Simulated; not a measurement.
# The 1T-HfSSe bilayer (AA) under a gate

Aim: charge, voltage and capacitance of the 1T-HfSSe bilayer (AA) in a field-effect set-up.

Calculated with an electronic-structure code; plane-wave DFT, PBE-D3(BJ), built-in PAW.

### 1. The starting structure

The cell holds 6 atoms: 2 Se, 2 Hf and 2 S. Its edges and angles: a = 3.700 Å, b = 3.700 Å, c = 50.574 Å, α = 90.0°, β = 90.0°, γ = 120.0°. Regions: layer 1: 1T-HfSSe, 3 atoms (1 Se, 1 Hf and 1 S); layer 2: 1T-HfSSe, 3 atoms (1 Se, 1 Hf and 1 S). Vacuum lies along c.

### 2. Relaxing the slab

The starting cell is a guess, so the in-plane lattice and the atoms are relaxed first, with the slab cut off from its images along the normal.

input.yaml

```yaml
crystal:
  lattice:
    - [3.7, 0.0, 0.0]
    - [-1.85, 3.204293994, 0.0]
    - [0.0, 0.0, 50.5742431526]
  atoms:
    - { symbol: Se, position: [0.6666666667, 0.3333333333, 0.4033673809] }
    - { symbol: Hf, position: [0.0, 0.0, 0.4390063272] }
    - { symbol: S, position: [0.3333333333, 0.6666666667, 0.469846311] }
    - { symbol: Se, position: [0.6666666667, 0.3333333333, 0.530153689] }
    - { symbol: Hf, position: [0.0, 0.0, 0.5657926353] }
    - { symbol: S, position: [0.3333333333, 0.6666666667, 0.5966326191] }
  periodic: [true, true, false]
kpoints:
  mp_grid: { grid: [12, 12, 1] }
hamiltonian:
  xc: pbe
  dispersion: d3bj
scf:
  occupations: { method: fermi_dirac, width: 0.05 }
  convergence: { dr2_threshold: 1.0e-09 }
relax:
  f_tol: 0.004
  max_steps: 90
  cell: {}
output:
  write_potential: true
  write_density: true
  volumetric_format: npy
```

Run with:

```bash
$ dft run input.yaml --threads 4 --pin off --max-ram 16384MiB --backend cpu --events-out ev --progress --plain --runs-dir out
```

Numbers of over 12 decimals in the logs are rounded to 6 here.

Output:

```text
Warning: relax.cell: scf.convergence.dr2_threshold = 1e-9 eV is looser than the 1.53444564969e-10 eV advised for a relaxation that steers and ends on the stress (1e-10 eV for each atom of the cell: 6, times the square of relax.cell.stress_2d_tol = 0.05 N/m over 19.8 Å (the atoms' height at the walk's start and 5 Å past either face), 2.529e-2 GPa, over a crystal's default 0.05). What an SCF threshold leaves in a stress goes as its square root, and in the free energy as the threshold itself, and one threshold admits the most on a small cell: [figures from the program's tests cut] Set scf.convergence.dr2_threshold to 1.53444564969e-10 eV or tighter. [rest of the remark cut]
Engine: dft, aarch64-unknown-linux-gnu
Pseudopotentials: kind: paw
Pseudopotential: Se, paw, valence charge 16, recommended cutoff 420 eV (normal), Se.paw
Pseudopotential: Hf, paw, valence charge 26, recommended cutoff 420 eV (normal), Hf.paw
Pseudopotential: S, paw, valence charge 6, recommended cutoff 420 eV (normal), S.paw
Functional definition: PBE
  parameter kappa = 0.804
  parameter beta = 0.066725
  exchange = pbe_x(kappa = kappa, mu = beta*pi^2/3)
  correlation = pbe_c(beta = beta)
Crystal: 6 atoms, lattice volume = 599.603 Å³
Basis set: ecut = 420 eV, 11773 PW (Γ), exchange–correlation on 50×50×720 points (8 copies of the dense FFT grid, shifted against one another)
Bands: 58, of which v1, the nominal top of the filled ones, is band 48 counted from 1 (47 counted from 0)
Symmetry: 6 space group operations
Space group: P3m1 (ITA 156), of the structure as read, at distance tolerance 8.4e-5 Å
k-points: 19 of 144 (time reversal used)
Non-local potential: Se, projectors of the file, l = 0: 2, l = 1: 2, l = 2: 3, l = 3: 1
Non-local potential: Hf, projectors of the file, l = 0: 3, l = 1: 2, l = 2: 2, l = 3: 3
Non-local potential: S, projectors of the file, l = 0: 2, l = 1: 2, l = 2: 2
PAW form: soft (Blöchl's): semilocal exchange-correlation on the pseudo side does not see the compensation charge
PAW one-centre angular grid: Se, 590 points (default); XC on 64 Gauss nodes
PAW one-centre angular grid: Hf, 590 points (default); XC on 64 Gauss nodes
PAW one-centre angular grid: S, 110 points (default); XC on 64 Gauss nodes
Initial density: superposition of atomic densities (neutral atoms: chi_scale 0, normalization atom), corrected by the library's trained network
Initial wavefunctions: pseudopotential atomic-orbital guess
Functional: x = pbe(κ = 0.804, μ = 0.219515), c = pbe(β = 0.066725)
SCF iter   1: F=—  HF=-44194.800446 eV  |F-HF|=—  |Δ(HF+E_count)|=         —  Δρ=1.16e-3  dr2=1.01e-1  ethr=1.77e-3  ⟨swp⟩=11.0  Hψ=5596  notcnv=0  defer=14
preconditioner: auto → LDOS  [insulator: Δε(μ)=0.123 eV  Ē_g=11.771 eV  σ=0.050 eV  W_gap=0.52  n_scr=74 (ndim 8)  ℏωp=11.7 eV  f_vac=0.741  D(μ)=0.33/eV (n_scr^D=4)  ε∞_Penn≈2.0  β→1.0]
SCF iter   2: F=—  HF=-44194.892899 eV  |F-HF|=—  |Δ(HF+E_count)|=   9.25e-2  Δρ=3.97e-3  dr2=1.25e0  ethr=1.05e-4  ⟨swp⟩=4.1  Hψ=2554  notcnv=0  defer=71
SCF iter   3: F=—  HF=-44194.801856 eV  |F-HF|=—  |Δ(HF+E_count)|=   9.10e-2  Δρ=1.20e-3  dr2=4.58e-2  ethr=1.05e-4  ⟨swp⟩=4.0  Hψ=2303  notcnv=0  defer=71
SCF iter   4: F=—  HF=-44194.795169 eV  |F-HF|=—  |Δ(HF+E_count)|=   6.69e-3  Δρ=2.09e-4  dr2=2.20e-3  ethr=4.77e-5  ⟨swp⟩=2.4  Hψ=1620  notcnv=0  defer=71
SCF iter   5: F=—  HF=-44194.795243 eV  |F-HF|=—  |Δ(HF+E_count)|=   7.40e-5  Δρ=1.03e-4  dr2=3.43e-4  ethr=2.29e-6  ⟨swp⟩=3.0  Hψ=1877  notcnv=0  defer=71
SCF iter   6: F=—  HF=-44194.795213 eV  |F-HF|=—  |Δ(HF+E_count)|=   3.07e-5  Δρ=3.70e-5  dr2=4.04e-5  ethr=3.57e-7  ⟨swp⟩=2.8  Hψ=1837  notcnv=0  defer=71
SCF iter   7: F=—  HF=-44194.795226 eV  |F-HF|=—  |Δ(HF+E_count)|=   1.37e-5  Δρ=2.19e-5  dr2=1.75e-5  ethr=4.21e-8  ⟨swp⟩=3.0  Hψ=1863  notcnv=0  defer=71
SCF iter   8: F=—  HF=-44194.795230 eV  |F-HF|=—  |Δ(HF+E_count)|=   3.93e-6  Δρ=9.21e-6  dr2=2.29e-6  ethr=1.82e-8  ⟨swp⟩=2.4  Hψ=1393  notcnv=0  defer=71
SCF iter   9: F=—  HF=-44194.795285 eV  |F-HF|=—  |Δ(HF+E_count)|=   5.48e-5  Δρ=3.29e-6  dr2=6.77e-7  ethr=2.38e-9  ⟨swp⟩=2.8  Hψ=1709  notcnv=0  defer=71
SCF iter  10: F=—  HF=-44194.795285 eV  |F-HF|=—  |Δ(HF+E_count)|=   6.88e-8  Δρ=2.38e-6  dr2=2.00e-7  ethr=7.06e-10  ⟨swp⟩=2.9  Hψ=1559  notcnv=0  defer=71
SCF iter  11: F=—  HF=-44194.795285 eV  |F-HF|=—  |Δ(HF+E_count)|=   8.85e-8  Δρ=6.84e-7  dr2=7.56e-9  ethr=2.08e-10  ⟨swp⟩=2.9  Hψ=1646  notcnv=0  defer=71
SCF iter  12: F=-44194.795285 eV  HF=-44194.795285 eV  |F-HF|=3.16e-9  |Δ(HF+E_count)|=   2.12e-9  Δρ=3.90e-7  dr2=7.70e-10  ethr=1.04e-12  ⟨swp⟩=9.8  Hψ=9707  notcnv=0
SCF 1 converged in 12 iterations: F = -44194.795285 eV  dr2 = 7.70e-10
  greatest PAW one-centre occupation: 1.000 electrons in one spin orbital (limit 2), on the Se atom at site 3 (counted from 0), in its partial waves of l = 2
relax step   1: F+E_penalty+E_count = -44194.79528507 eV  Δ(F+E_penalty+E_count) = +0.000e0 eV  max|allowed force component| = 1.808e0 eV/Å  Δτ_max = 0.0000 Å  P = -8.134 N/m  Ω = 599.603 Å³  fix = [c, alpha, beta]  reactions: c +0.000 N/m  (12 SCF iters, accepted)
Crystal: 6 atoms, lattice volume = 591.965 Å³
Basis set: ecut = 420 eV, 11557 PW (Γ), exchange–correlation on 50×50×720 points (8 copies of the dense FFT grid, shifted against one another)
Initial density: handed on by an earlier stage of this run
Initial wavefunctions: those handed on with the density
iter 1 solved again at ethr=5.52e-4 eV; its pass at ethr=3.10e-3 eV (dr2=5.30e-1 eV) is discarded
SCF iter   1: F=—  HF=-44195.528535 eV  |F-HF|=—  |Δ(HF+E_count)|=         —  Δρ=5.10e-3  dr2=5.70e-1  ethr=5.52e-4  ⟨swp⟩=3.1  Hψ=6498  notcnv=0
preconditioner: auto → Resta (q_TF=auto, 2.015 Å⁻¹)  ε∞=2.0  [insulator: Δε(μ)=0.589 eV  Ē_g=12.085 eV  σ=0.050 eV  W_gap=0.99  n_scr=74 (ndim 8)  ℏωp=11.8 eV  f_vac=0.749  D(μ)=0.01/eV (n_scr^D=0)  ε∞_Penn≈2.0  vacuum switching on, ρ_ref=1.1e-2 e/Å³]
SCF iter   2: F=—  HF=-44195.433688 eV  |F-HF|=—  |Δ(HF+E_count)|=   9.48e-2  Δρ=2.76e-3  dr2=1.19e-1  ethr=5.52e-4  ⟨swp⟩=4.6  Hψ=2353  notcnv=0
SCF iter   3: F=—  HF=-44195.409251 eV  |F-HF|=—  |Δ(HF+E_count)|=   2.44e-2  Δρ=1.17e-3  dr2=1.49e-2  ethr=1.23e-4  ⟨swp⟩=3.8  Hψ=1968  notcnv=0  defer=12
SCF iter   4: F=—  HF=-44195.410267 eV  |F-HF|=—  |Δ(HF+E_count)|=   1.02e-3  Δρ=7.73e-4  dr2=1.99e-2  ethr=1.55e-5  ⟨swp⟩=3.4  Hψ=2493  notcnv=0  defer=64
SCF iter   5: F=—  HF=-44195.408085 eV  |F-HF|=—  |Δ(HF+E_count)|=   2.18e-3  Δρ=2.79e-4  dr2=3.51e-4  ethr=1.55e-5  ⟨swp⟩=2.5  Hψ=1477  notcnv=0  defer=71
[...]
SCF iter  10: F=—  HF=-44195.456372 eV  |F-HF|=—  |Δ(HF+E_count)|=   5.07e-5  Δρ=4.25e-6  dr2=2.12e-7  ethr=8.77e-9  ⟨swp⟩=2.9  Hψ=2096  notcnv=0  defer=46
SCF iter  11: F=—  HF=-44195.456372 eV  |F-HF|=—  |Δ(HF+E_count)|=   3.33e-9  Δρ=2.05e-6  dr2=2.26e-8  ethr=2.20e-10  ⟨swp⟩=3.6  Hψ=2515  notcnv=0  defer=46
SCF iter  12: F=—  HF=-44195.456372 eV  |F-HF|=—  |Δ(HF+E_count)|=   1.10e-8  Δρ=9.27e-7  dr2=4.60e-9  ethr=2.36e-11  ⟨swp⟩=3.1  Hψ=2321  notcnv=0  defer=46
SCF iter  13: F=—  HF=-44195.456372 eV  |F-HF|=—  |Δ(HF+E_count)|=   6.03e-9  Δρ=4.96e-7  dr2=8.02e-9  ethr=1.04e-12  ⟨swp⟩=11.9  Hψ=8543  notcnv=0
SCF iter  14: F=-44195.456372 eV  HF=-44195.456372 eV  |F-HF|=9.02e-10  |Δ(HF+E_count)|=  8.95e-10  Δρ=1.33e-7  dr2=1.19e-10  ethr=1.04e-12  ⟨swp⟩=8.3  Hψ=7570  notcnv=0
SCF 3 converged in 14 iterations: F = -44195.456372 eV  dr2 = 1.19e-10
relax step   3: F+E_penalty+E_count = -44195.45637237 eV  Δ(F+E_penalty+E_count) = -4.818e-2 eV  max|allowed force component| = 4.322e-2 eV/Å  Δτ_max = 0.1934 Å  P = -0.320 N/m  Ω = 589.905 Å³  energy of the carried Pulay correction = +2.824e-4 eV  fix = [c, alpha, beta]  reactions: c -0.000 N/m  (14 SCF iters, accepted)
[...]
relax step   4: F+E_penalty+E_count = -44195.45075452 eV  Δ(F+E_penalty+E_count) = +5.618e-3 eV  max|allowed force component| = 1.048e-1 eV/Å  Δτ_max = 0.1498 Å  P = +0.153 N/m  Ω = 588.466 Å³  energy of the carried Pulay correction = +3.247e-4 eV  fix = [c, alpha, beta]  (14 SCF iters, rejected (line search))
[...]
relax step   5: F+E_penalty+E_count = -44195.46002442 eV  Δ(F+E_penalty+E_count) = -3.652e-3 eV  max|allowed force component| = 1.125e-2 eV/Å  Δτ_max = 0.0505 Å  P = +0.009 N/m  Ω = 589.278 Å³  energy of the carried Pulay correction = +3.008e-4 eV  fix = [c, alpha, beta]  reactions: c +0.000 N/m  (13 SCF iters, accepted)
[...]
relax step   6: F+E_penalty+E_count = -44195.46026863 eV  Δ(F+E_penalty+E_count) = -2.442e-4 eV  max|allowed force component| = 1.989e-3 eV/Å  Δτ_max = 0.0129 Å  P = -0.004 N/m  Ω = 589.253 Å³  energy of the carried Pulay correction = +3.016e-4 eV  fix = [c, alpha, beta]  reactions: c -0.000 N/m  (10 SCF iters, accepted)
Initial wavefunctions: pseudopotential atomic-orbital guess (no wavefunctions were taken with the density)
iter 1 solved again at ethr=1.81e-7 eV; its pass at ethr=3.10e-3 eV (dr2=1.74e-4 eV) is discarded
SCF iter   1: F=—  HF=-44195.459852 eV  |F-HF|=—  |Δ(HF+E_count)|=         —  Δρ=7.99e-6  dr2=7.23e-8  ethr=1.81e-7  ⟨swp⟩=5.9  Hψ=11144  notcnv=0
eigensolver tolerance schedule: the retry pair's looser diagonalisation over-reported the residual by 2402.71 of it (diagonalisation noise at 0.16 of the residual, at the tolerance the schedule requests for it); recorded, not acted on — ethr = c·dr2/N_el stays at c = 1.0e-1
preconditioner: auto → Resta (q_TF=auto, 2.016 Å⁻¹)  ε∞=2.0  [insulator: Δε(μ)=0.642 eV  Ē_g=12.057 eV  σ=0.050 eV  W_gap=1.00  n_scr=74 (ndim 8)  ℏωp=11.8 eV  f_vac=0.755  D(μ)=0.00/eV (n_scr^D=0)  ε∞_Penn≈2.0  vacuum switching on, ρ_ref=1.1e-2 e/Å³]
SCF iter   2: F=—  HF=-44195.459914 eV  |F-HF|=—  |Δ(HF+E_count)|=   6.18e-5  Δρ=4.76e-6  dr2=5.05e-8  ethr=7.53e-11  ⟨swp⟩=5.1  Hψ=3969  notcnv=0
SCF iter   3: F=—  HF=-44195.459914 eV  |F-HF|=—  |Δ(HF+E_count)|=   9.14e-9  Δρ=2.35e-6  dr2=7.56e-9  ethr=5.26e-11  ⟨swp⟩=2.4  Hψ=2078  notcnv=0
SCF iter   4: F=—  HF=-44195.459914 eV  |F-HF|=—  |Δ(HF+E_count)|=   1.06e-8  Δρ=1.09e-6  dr2=8.60e-9  ethr=7.87e-12  ⟨swp⟩=2.9  Hψ=2201  notcnv=0
SCF iter   5: F=-44195.459914 eV  HF=-44195.459914 eV  |F-HF|=5.09e-11  |Δ(HF+E_count)|=  6.98e-10  Δρ=4.12e-7  dr2=8.91e-10  ethr=1.04e-12  ⟨swp⟩=14.7  Hψ=9582  notcnv=0
SCF 7 converged in 5 iterations: F = -44195.459914 eV  dr2 = 8.91e-10
relax step   7: F+E_penalty+E_count = -44195.45991419 eV  Δ(F+E_penalty+E_count) = +3.544e-4 eV  max|allowed force component| = 1.956e-3 eV/Å  Δτ_max = 0.0000 Å  P = +0.000 N/m  Ω = 589.253 Å³  fix = [c, alpha, beta]  reactions: c +0.000 N/m  stress off target by 2.92e-4 N/m on what of the cell is left free  SCF on the basis re-selected at this cell (its energy is not comparable with the rows above)  (5 SCF iters)
basis re-selected at this cell: Δ(F+E_penalty+E_count) = +3.544e-4 eV, ΔP = +0.004 N/m vs the last step (what re-selecting the basis moved, of the pressure what is left beyond the Pulay correction that the steps carried, after the strain that the cell walked since its last selection, with what the two solves' SCF thresholds leave and, on support functions, any second-order correction that the steps lacked; it is no m [...]
WARN: The output density's exchange-correlation potential varies sharply where the density is thin. Do not read a vacuum level from v_tot or v_xc, or from such a field of the output density. On a cell that repeats whose density bears no net charge and no dipole along the vacuum's axis use v_es (v_loc + v_h of the components); under efield.dipole_correction with no amplitude use v_es + v_field, which holds any externa [...]
SCF converged after 5 iterations
Free energy (F): -44195.459914 eV
Harris-Foulkes:  -44195.459914 eV  (|F-HF|=5.09e-11)
Internal energy: -44195.459841 eV  (E = F + TS)
E sigma→0 (E₀):  -44195.459878 eV
Entropy (-TS):   -0.000073 eV (-0.012 meV/atom)
Fermi energy:    -5.397098 eV
--- Per-component energies (eV) ---
  E_band       = -2612.129270
  E_kinetic    = 1293.259682
  E_local      = -662748.023512  (includes V_loc(G=0)·N_el)
  E_nonlocal   = -3623.379836
  E_hartree    = 330044.862872
  E_xc         = -1002.835521
  E_vxc        = -903.667710  (∫ρ·V_xc dr)
  E_paw        = -18875.791007  (= ΣΔE_a)
  E_vpaw       = 3279.948686  (= ΣTr[D̂ρ^β])
  E_aug_tail   = -0.001158  (compensation charges beyond the density's cutoff)
  E_ewald      = 310718.232938
  E_disp       = -1.784301  (pairwise vdW)
  E_smearing   = -0.000073  (= −TS)
  E_closure    = 0.000000  (closes the sum)
  Σ components = -44195.459914   (vs F -44195.459914, Δ=0.00e0)
--- Forces (eV/Å), atoms counted from 1 ---
  atom   1  Se     0.00000000    -0.00000000     0.00064598
  atom   2  Hf    -0.00000000     0.00000000     0.00127826
  atom   3  S      0.00000000     0.00000000     0.00070607
  atom   4  Se     0.00000000    -0.00000000    -0.00056779
  atom   5  Hf     0.00000000     0.00000000    -0.00195428
  atom   6  S     -0.00000000     0.00000000    -0.00009857
  max |Σ_I F_I| component: 9.67e-6 eV/Å
--- 2D stress c σ (N/m, compression-positive) ---
        0.000292      -0.000000      -0.000000
       -0.000000       0.000292      -0.000000
       -0.000000      -0.000000       0.000000
  P = ½ c Tr σ = 0.0003 N/m
--- Band table (eV; the first three rows and the last of 19) ---
  k-point 0: bands = [... 44 lower, -5.7846, -5.7846, -5.6919, -5.6919, -4.1332, -4.1332, -4.1083, -4.1083, ... 6 higher]
  k-point 1: bands = [... 44 lower, -6.3135, -6.2032, -6.0204, -5.9147, -4.1117, -4.0854, -3.8612, -3.8358, ... 6 higher]
  k-point 2: bands = [... 44 lower, -6.8046, -6.4271, -6.3115, -6.2670, -4.2948, -4.2813, -3.3415, -3.3295, ... 6 higher]
  k-point 18: bands = [... 44 lower, -7.9119, -7.9046, -7.7984, -7.7935, -3.3954, -3.3236, -2.9145, -2.7495, ... 6 higher]
  the weakly bound empty levels are not read free of the cell's end (no_gap_told)
--- Relaxed structure (6 steps of the walk, 5 accepted, 1 SCFs on fresh bases) ---
  F+E_penalty+E_count = -44195.45991419 eV   max|allowed force component| = 1.956e-3 eV/Å   (the final SCF, on the basis selected at the relaxed cell)
  cell:  # Å, volume = 589.2529 Å³
    - [3.667928, 0.0, 0]
    - [-1.833964, 3.176519, 0]
    - [0, 0, 50.5742431526]
  atoms:
    - { symbol: Se, position: [0.666667, 0.333333, 0.411051] }
    - { symbol: Hf, position: [0, 0, 0.443423] }
    - { symbol: S, position: [0.333333, 0.666667, 0.471147] }
    - { symbol: Se, position: [0.666667, 0.333333, 0.528930] }
    - { symbol: Hf, position: [0, 0, 0.561232] }
    - { symbol: S, position: [0.333333, 0.666667, 0.589016] }
```

It took 3.2 min on 4 threads of Arm Neoverse V1, shared host; peak memory 1.3 GiB; 13 min of CPU time.

The steps of the relaxation:

```tsv
step	energy less that of the first step (eV)	largest force component (eV/Å)	volume (Å³)
1	0.0000	1.8077	599.60
2	-0.6129	0.4075	591.97
3	-0.6611	0.0432	589.90
4	-0.6555	0.1048	588.47
5	-0.6647	0.0112	589.28
6	-0.6650	0.0020	589.25
7*	-0.6646	0.0020	589.25
```

Relaxation steps marked * repeat the geometry before them on a plane-wave basis chosen anew for their cell, so energy and pressure can jump there. Relaxation step 4 was tried and not accepted.

Forces are held to the 6 operations that the run works with; a distortion that breaks them can't arise in this run.

```tsv
cell as run	before	after	change
a (Å)	3.700	3.668	-0.9 %
b (Å)	3.700	3.668	-0.9 %
```

The atoms that moved most (Å, along periodic axes as changes of fractional coordinates times the final cell, across vacuum about the mean position):

```tsv
atom	dx	dy	dz	length
Se1	0.000	0.000	0.389	0.389
S6	0.000	0.000	-0.385	0.385
Hf5	0.000	0.000	-0.231	0.231
Hf2	0.000	0.000	0.223	0.223
S3	0.000	0.000	0.066	0.066
Se4	0.000	0.000	-0.062	0.062
```

The relaxed structure:

```xyz
6
Lattice="3.6679 0.0000 0.0000 -1.8340 3.1765 0.0000 0.0000 0.0000 50.5742" Properties=species:S:1:pos:R:3
Se    1.8340    1.0588   20.7886
Hf    0.0000    0.0000   22.4258
S     0.0000    2.1177   23.8279
Se    1.8340    1.0588   26.7502
Hf    0.0000    0.0000   28.3839
S     0.0000    2.1177   29.7891
```

The lattice constant a goes from 3.700 to 3.668 Å.

(Continued in part 2 of 3.)

[Logs are printed without paths, hosts, clocks, repeated set-up lines and the standing remarks that a program may print on its own settings, such as how far it seeks lower states.]

[Hosts, paths, dates, database ids (printed as entryN), source tags and the programs' standing remarks are cut or masked in the printed files.]

[Maps of the electrostatic potential energy from the program leave out the sawtooth potential of an applied field or a dipole correction, so their vacuum need not be flat; planar profiles and work functions include it.]
